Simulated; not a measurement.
# The honeycomb BP monolayer under a gate

Aim: charge, voltage and capacitance of the honeycomb BP monolayer in a field-effect set-up.

Calculated with an electronic-structure code; plane-wave DFT, PBE-D3(BJ), built-in PAW.

**1. The structure**

The cell holds 2 atoms: 1 P and 1 B. Its edges and angles: a = 3.210 Å, b = 3.210 Å, c = 31.000 Å, α = 90.0°, β = 90.0°, γ = 120.0°. Vacuum lies along c.

**2. Relaxation**

The starting cell is a guess, so the in-plane lattice and the atoms are relaxed first, with the slab cut off from its images along the normal.

input.yaml

```yaml
crystal:
  lattice:
    - [3.21, 0.0, 0.0]
    - [-1.605, 2.7799415461, 0.0]
    - [0.0, 0.0, 31.0]
  atoms:
    - { symbol: P, position: [0.6666666667, 0.3333333333, 0.5] }
    - { symbol: B, position: [0.3333333333, 0.6666666667, 0.5] }
  periodic: [true, true, false]
kpoints:
  mp_grid: { grid: [12, 12, 1] }
hamiltonian:
  xc: pbe
  dispersion: d3bj
scf:
  occupations: { method: fermi_dirac, width: 0.05 }
  convergence: { dr2_threshold: 1.0e-09 }
relax:
  f_tol: 0.004
  max_steps: 90
  cell: {}
output:
  write_potential: true
  write_density: true
  volumetric_format: npy
```

Launch:

```console
$ dft run input.yaml --threads 4 --pin off --max-ram 8192MiB --backend cpu --events-out ev --progress --plain --runs-dir out
```

Numbers of over 12 decimals in the logs are rounded to 6 here.

The log of the run:

```text
Warning: relax.cell: scf.convergence.dr2_threshold = 1e-9 eV is looser than the 2e-10 eV advised for a relaxation that steers and ends on the stress (1e-10 eV for each atom of the cell: 2). What an SCF threshold leaves in a stress goes as its square root, and in the free energy as the threshold itself, and one threshold admits the most on a small cell: [figures from the program's tests cut] Set scf.convergence.dr2_threshold to 2e-10 eV or tighter. The threshold is an SCF's pass mark: one that does not reach it within its budget of iterations ends unconverged, or closes short of it on a stop that the run arms, and scf.convergence.dr2_threshold's page says what that costs each kind of run
Engine: dft, x86_64-unknown-linux-gnu
Pseudopotentials: kind: paw
Pseudopotential: P, paw, valence charge 5, recommended cutoff 420 eV (normal), P.paw
Pseudopotential: B, paw, valence charge 3, recommended cutoff 420 eV (normal), B.paw
Functional definition: PBE
  parameter kappa = 0.804
  parameter beta = 0.066725
  exchange = pbe_x(kappa = kappa, mu = beta*pi^2/3)
  correlation = pbe_c(beta = beta)
Crystal: 2 atoms, lattice volume = 276.632 Å³
Basis set: ecut = 420 eV, 5479 PW (Γ), exchange–correlation on 48×48×432 points (8 copies of the dense FFT grid, shifted against one another)
Bands: 8, of which v1, the nominal top of the filled ones, is band 4 counted from 1 (3 counted from 0)
Symmetry: 12 space group operations
Space group: P-6m2 (ITA 187), of the structure as read, at distance tolerance 6.5e-5 Å
k-points: 19 of 144 (time reversal used)
Non-local potential: P, projectors of the file, l = 0: 2, l = 1: 2, l = 2: 2
Non-local potential: B, projectors of the file, l = 0: 2, l = 1: 2, l = 2: 1
PAW form: soft (Blöchl's): semilocal exchange-correlation on the pseudo side does not see the compensation charge
PAW one-centre angular grid: P, 110 points (default); XC on 64 Gauss nodes
PAW one-centre angular grid: B, 110 points (default); XC on 64 Gauss nodes
Initial density: superposition of atomic densities (neutral atoms: chi_scale 0, normalization atom), corrected by the library's trained network
Initial wavefunctions: pseudopotential atomic-orbital guess
Functional: x = pbe(κ = 0.804, μ = 0.219515), c = pbe(β = 0.066725)
SCF iter   1: F=—  HF=-911.938341 eV  |F-HF|=—  |Δ(HF+E_count)|=         —  Δρ=7.61e-4  dr2=1.72e-3  ethr=1.77e-3  ⟨swp⟩=10.5  Hψ=1955  notcnv=0
preconditioner: auto → none  [insulator: Δε(μ)=0.861 eV  Ē_g=11.220 eV  σ=0.050 eV  W_gap=1.00  n_scr=14 (ndim 8)  ℏωp=6.3 eV  f_vac=0.826  D(μ)=0.00/eV (n_scr^D=0)  ε∞_Penn≈1.3]
SCF iter   2: F=—  HF=-911.939598 eV  |F-HF|=—  |Δ(HF+E_count)|=   1.26e-3  Δρ=2.74e-4  dr2=1.95e-4  ethr=2.15e-5  ⟨swp⟩=3.5  Hψ=535  notcnv=0
SCF iter   3: F=—  HF=-911.939967 eV  |F-HF|=—  |Δ(HF+E_count)|=   3.69e-4  Δρ=1.14e-4  dr2=2.73e-5  ethr=2.44e-6  ⟨swp⟩=2.7  Hψ=287  notcnv=0
SCF iter   4: F=—  HF=-911.940046 eV  |F-HF|=—  |Δ(HF+E_count)|=   7.89e-5  Δρ=1.78e-5  dr2=1.01e-6  ethr=3.41e-7  ⟨swp⟩=3.1  Hψ=329  notcnv=0
SCF iter   5: F=—  HF=-911.940051 eV  |F-HF|=—  |Δ(HF+E_count)|=   5.13e-6  Δρ=9.61e-6  dr2=3.72e-7  ethr=1.26e-8  ⟨swp⟩=2.7  Hψ=321  notcnv=0
SCF iter   6: F=—  HF=-911.940051 eV  |F-HF|=—  |Δ(HF+E_count)|=   9.47e-8  Δρ=2.48e-6  dr2=2.24e-8  ethr=4.65e-9  ⟨swp⟩=2.7  Hψ=246  notcnv=0
SCF iter   7: F=—  HF=-911.940051 eV  |F-HF|=—  |Δ(HF+E_count)|=   1.61e-8  Δρ=5.37e-7  dr2=1.12e-9  ethr=2.79e-10  ⟨swp⟩=2.9  Hψ=251  notcnv=0
SCF iter   8: F=-911.940051 eV  HF=-911.940051 eV  |F-HF|=3.07e-12  |Δ(HF+E_count)|=  7.51e-10  Δρ=5.07e-8  dr2=6.16e-12  ethr=1.25e-11  ⟨swp⟩=10.7  Hψ=936  notcnv=0
SCF 1 converged in 8 iterations: F = -911.940051 eV  dr2 = 6.16e-12
  greatest PAW one-centre occupation: 0.776 electrons in one spin orbital (limit 2), on the P atom at site 0 (counted from 0), in its partial waves of l = 0
relax step   1: F+E_penalty+E_count = -911.94005072 eV  Δ(F+E_penalty+E_count) = +0.000e0 eV  max|allowed force component| = 1.295e-16 eV/Å  Δτ_max = 0.0000 Å  P = -0.243 N/m  Ω = 276.632 Å³  fix = [c, alpha, beta]  reactions: c -0.000 N/m  (8 SCF iters, accepted)
Crystal: 2 atoms, lattice volume = 276.304 Å³
Initial density: handed on by an earlier stage of this run
Initial wavefunctions: those handed on with the density
iter 1 solved again at ethr=4.29e-7 eV; its pass at ethr=3.10e-3 eV (dr2=3.43e-5 eV) is discarded
SCF iter   1: F=—  HF=-911.940208 eV  |F-HF|=—  |Δ(HF+E_count)|=         —  Δρ=9.12e-5  dr2=3.56e-5  ethr=4.29e-7  ⟨swp⟩=2.9  Hψ=1429  notcnv=0
preconditioner: auto → none  [insulator: Δε(μ)=0.887 eV  Ē_g=11.245 eV  σ=0.050 eV  W_gap=1.00  n_scr=14 (ndim 8)  ℏωp=6.3 eV  f_vac=0.832  D(μ)=0.00/eV (n_scr^D=0)  ε∞_Penn≈1.3]
SCF iter   2: F=—  HF=-911.940196 eV  |F-HF|=—  |Δ(HF+E_count)|=   1.22e-5  Δρ=2.67e-5  dr2=2.41e-6  ethr=4.29e-7  ⟨swp⟩=2.4  Hψ=235  notcnv=0
SCF iter   3: F=—  HF=-911.940197 eV  |F-HF|=—  |Δ(HF+E_count)|=   1.19e-6  Δρ=8.35e-6  dr2=1.72e-7  ethr=3.01e-8  ⟨swp⟩=3.1  Hψ=276  notcnv=0
SCF iter   4: F=—  HF=-911.940198 eV  |F-HF|=—  |Δ(HF+E_count)|=   1.16e-6  Δρ=3.09e-6  dr2=1.88e-8  ethr=2.15e-9  ⟨swp⟩=2.8  Hψ=254  notcnv=0
SCF iter   5: F=-911.940198 eV  HF=-911.940198 eV  |F-HF|=2.84e-10  |Δ(HF+E_count)|=  2.22e-10  Δρ=5.77e-7  dr2=8.54e-10  ethr=1.25e-11  ⟨swp⟩=10.4  Hψ=1180  notcnv=0
SCF 2 converged in 5 iterations: F = -911.940198 eV  dr2 = 8.54e-10
relax step   2: F+E_penalty+E_count = -911.94019787 eV  Δ(F+E_penalty+E_count) = -1.471e-4 eV  max|allowed force component| = 1.203e-16 eV/Å  Δτ_max = 0.0000 Å  P = -0.133 N/m  Ω = 276.304 Å³  energy of the carried Pulay correction = +2.296e-5 eV  fix = [c, alpha, beta]  reactions: c -0.000 N/m  (5 SCF iters, accepted)
Crystal: 2 atoms, lattice volume = 275.912 Å³
iter 1 solved again at ethr=6.19e-7 eV; its pass at ethr=3.10e-3 eV (dr2=4.95e-5 eV) is discarded
SCF iter   1: F=—  HF=-911.940296 eV  |F-HF|=—  |Δ(HF+E_count)|=         —  Δρ=1.10e-4  dr2=5.16e-5  ethr=6.19e-7  ⟨swp⟩=2.7  Hψ=1438  notcnv=0
preconditioner: auto → none  [insulator: Δε(μ)=0.884 eV  Ē_g=11.254 eV  σ=0.050 eV  W_gap=1.00  n_scr=14 (ndim 8)  ℏωp=6.3 eV  f_vac=0.832  D(μ)=0.00/eV (n_scr^D=0)  ε∞_Penn≈1.3]
SCF iter   2: F=—  HF=-911.940277 eV  |F-HF|=—  |Δ(HF+E_count)|=   1.90e-5  Δρ=3.19e-5  dr2=3.43e-6  ethr=6.19e-7  ⟨swp⟩=2.5  Hψ=245  notcnv=0
SCF iter   3: F=—  HF=-911.940279 eV  |F-HF|=—  |Δ(HF+E_count)|=   1.68e-6  Δρ=9.96e-6  dr2=2.37e-7  ethr=4.29e-8  ⟨swp⟩=2.8  Hψ=268  notcnv=0
SCF iter   4: F=—  HF=-911.940277 eV  |F-HF|=—  |Δ(HF+E_count)|=   1.36e-6  Δρ=3.69e-6  dr2=2.65e-8  ethr=2.97e-9  ⟨swp⟩=2.7  Hψ=252  notcnv=0
SCF iter   5: F=-911.940277 eV  HF=-911.940277 eV  |F-HF|=2.27e-10  |Δ(HF+E_count)|=  7.17e-10  Δρ=6.44e-7  dr2=9.80e-10  ethr=1.25e-11  ⟨swp⟩=10.4  Hψ=1152  notcnv=0
SCF 3 converged in 5 iterations: F = -911.940277 eV  dr2 = 9.80e-10
relax step   3: F+E_penalty+E_count = -911.94027745 eV  Δ(F+E_penalty+E_count) = -7.958e-5 eV  max|allowed force component| = 5.736e-16 eV/Å  Δτ_max = 0.0000 Å  P = +0.001 N/m  Ω = 275.912 Å³  energy of the carried Pulay correction = +5.047e-5 eV  fix = [c, alpha, beta]  reactions: c +0.000 N/m  (5 SCF iters, accepted)
Initial wavefunctions: pseudopotential atomic-orbital guess (no wavefunctions were taken with the density)
iter 1 solved again at ethr=1.45e-6 eV; its pass at ethr=3.10e-3 eV (dr2=1.16e-4 eV) is discarded
SCF iter   1: F=—  HF=-911.940226 eV  |F-HF|=—  |Δ(HF+E_count)|=         —  Δρ=2.15e-6  dr2=3.67e-9  ethr=1.45e-6  ⟨swp⟩=4.8  Hψ=2601  notcnv=0
eigensolver tolerance schedule: the retry pair's looser diagonalisation over-reported the residual by 31616.35 of it (diagonalisation noise at an unbounded share of the residual, at the tolerance the schedule requests for it); recorded, not acted on — ethr = c·dr2/N_el stays at c = 1.0e-1
preconditioner: auto → none  [insulator: Δε(μ)=0.889 eV  Ē_g=11.249 eV  σ=0.050 eV  W_gap=1.00  n_scr=14 (ndim 8)  ℏωp=6.3 eV  f_vac=0.832  D(μ)=0.00/eV (n_scr^D=0)  ε∞_Penn≈1.3]
SCF iter   2: F=—  HF=-911.940228 eV  |F-HF|=—  |Δ(HF+E_count)|=   2.00e-6  Δρ=1.30e-6  dr2=3.32e-9  ethr=4.58e-11  ⟨swp⟩=5.4  Hψ=454  notcnv=0
SCF iter   3: F=-911.940228 eV  HF=-911.940228 eV  |F-HF|=9.24e-10  |Δ(HF+E_count)|=  3.13e-11  Δρ=7.78e-7  dr2=4.54e-10  ethr=1.25e-11  ⟨swp⟩=12.7  Hψ=1403  notcnv=0
SCF 4 converged in 3 iterations: F = -911.940228 eV  dr2 = 4.54e-10
relax step   4: F+E_penalty+E_count = -911.94022842 eV  Δ(F+E_penalty+E_count) = +4.903e-5 eV  max|allowed force component| = 5.551e-16 eV/Å  Δτ_max = 0.0000 Å  P = -0.000 N/m  Ω = 275.912 Å³  fix = [c, alpha, beta]  reactions: c -0.000 N/m  stress off target by 1.86e-4 N/m on what of the cell is left free  SCF on the basis re-selected at this cell (its energy is not comparable with the rows above)  (3 SCF iters)
basis re-selected at this cell: Δ(F+E_penalty+E_count) = +4.903e-5 eV, ΔP = -0.001 N/m vs the last step (what re-selecting the basis moved, of the pressure what is left beyond the Pulay correction that the steps carried, after the strain that the cell walked since its last selection, with what the two solves' SCF thresholds leave and, on support functions, any second-order correction that the steps lacked; it is no m [...]
SCF converged after 3 iterations
Free energy (F): -911.940228 eV
Harris-Foulkes:  -911.940228 eV  (|F-HF|=9.24e-10)
Internal energy: -911.940225 eV  (E = F + TS)
E sigma→0 (E₀):  -911.940227 eV
Entropy (-TS):   -0.000004 eV (-0.002 meV/atom)
Fermi energy:    -4.666481 eV
--- Per-component energies (eV) ---
  E_band       = -89.149252
  E_kinetic    = 118.731335
  E_local      = -4715.639279  (includes V_loc(G=0)·N_el)
  E_nonlocal   = 45.992304
  E_hartree    = 2285.064418
  E_xc         = -93.093395
  E_vxc        = -98.026445  (∫ρ·V_xc dr)
  E_paw        = -648.107330  (= ΣΔE_a)
  E_vpaw       = -10.336000  (= ΣTr[D̂ρ^β])
  E_aug_tail   = 0.000000  (compensation charges beyond the density's cutoff)
  E_ewald      = 2095.368826
  E_disp       = -0.257103  (pairwise vdW)
  E_smearing   = -0.000004  (= −TS)
  E_closure    = 0.000000  (closes the sum)
  Σ components = -911.940228   (vs F -911.940228, Δ=0.00e0)
--- Forces (eV/Å), atoms counted from 1 ---
  atom   1  P      0.00000000     0.00000000     0.00000000
  atom   2  B      0.00000000     0.00000000     0.00000000
  max |Σ_I F_I| component: 1.41e-15 eV/Å
--- 2D stress c σ (N/m, compression-positive) ---
       -0.000186       0.000000       0.000000
        0.000000      -0.000186       0.000000
        0.000000       0.000000      -0.000000
  P = ½ c Tr σ = -0.0002 N/m
--- Band table (eV; the first three rows and the last of 19) ---
  k-point 0: bands = ["-18.8296", "-9.2795", "-6.7701", "-6.7701", "-1.3642", "-0.4434", "-0.4434", "-0.2524"]
  k-point 1: bands = ["-18.7237", "-9.1644", "-7.3064", "-6.9752", "-1.2461", "-0.6274", "-0.1195", "-0.0129"]
  k-point 2: bands = ["-18.4087", "-8.8218", "-8.5709", "-7.4493", "-1.1492", "-0.7537", "0.2766", "0.7620"]
  k-point 18: bands = ["-15.3802", "-13.0384", "-11.4045", "-5.1110", "-4.2220", "1.2642", "2.1894", "3.3524"]
  the weakly bound empty levels are not read free of the cell's end (no_gap_told)
--- Relaxed structure (3 steps of the walk, 3 accepted, 1 SCFs on fresh bases) ---
  F+E_penalty+E_count = -911.94022842 eV   max|allowed force component| = 5.551e-16 eV/Å   (the final SCF, on the basis selected at the relaxed cell)
  cell:  # Å, volume = 275.9118 Å³
    - [3.205819, -2.3209615722524427e-19, 0]
    - [-1.602909, 2.776321, 0]
    - [0, 0, 31.0]
  atoms:
    - { symbol: P, position: [0.666667, 0.333333, 0.5] }
    - { symbol: B, position: [0.333333, 0.666667, 0.5] }
```

Wall time 15 s (4 threads of Intel Xeon at 2.50GHz (Skylake/Cascade Lake), shared host); peak memory 0.53 GiB.

Relaxation path:

```
step  energy less that of the first step (eV)  largest force component (eV/Å)  volume (Å³)
   1                                   0.0000                          0.0000       276.63
   2                                  -0.0001                          0.0000       276.30
   3                                  -0.0002                          0.0000       275.91
  4*                                  -0.0002                          0.0000       275.91
```

Relaxation steps marked * repeat the geometry before them on a plane-wave basis chosen anew for their cell, so energy and pressure can jump there.

Forces are held to the 12 operations that the run works with; a distortion that breaks them can't arise in this run.

```
cell as run  before  after  change
      a (Å)   3.210  3.206  -0.1 %
      b (Å)   3.210  3.206  -0.1 %
```

The relaxed structure:

```xyz
2
Lattice="3.2058 0.0000 0.0000 -1.6029 2.7763 0.0000 0.0000 0.0000 31.0000" Properties=species:S:1:pos:R:3
P     1.6029    0.9254   15.5000
B     0.0000    1.8509   15.5000
```

The lattice constant a goes from 3.210 to 3.206 Å.

[end of part 1 of 4]

[Logs are printed without paths, hosts, clocks, repeated set-up lines and the standing remarks that a program may print on its own settings, such as how far it seeks lower states.]

[Hosts, paths, dates, database ids (printed as entryN), source tags and the programs' standing remarks are cut or masked in the printed files.]

[Maps of the electrostatic potential energy from the program leave out the sawtooth potential of an applied field or a dipole correction, so their vacuum need not be flat; planar profiles and work functions include it.]
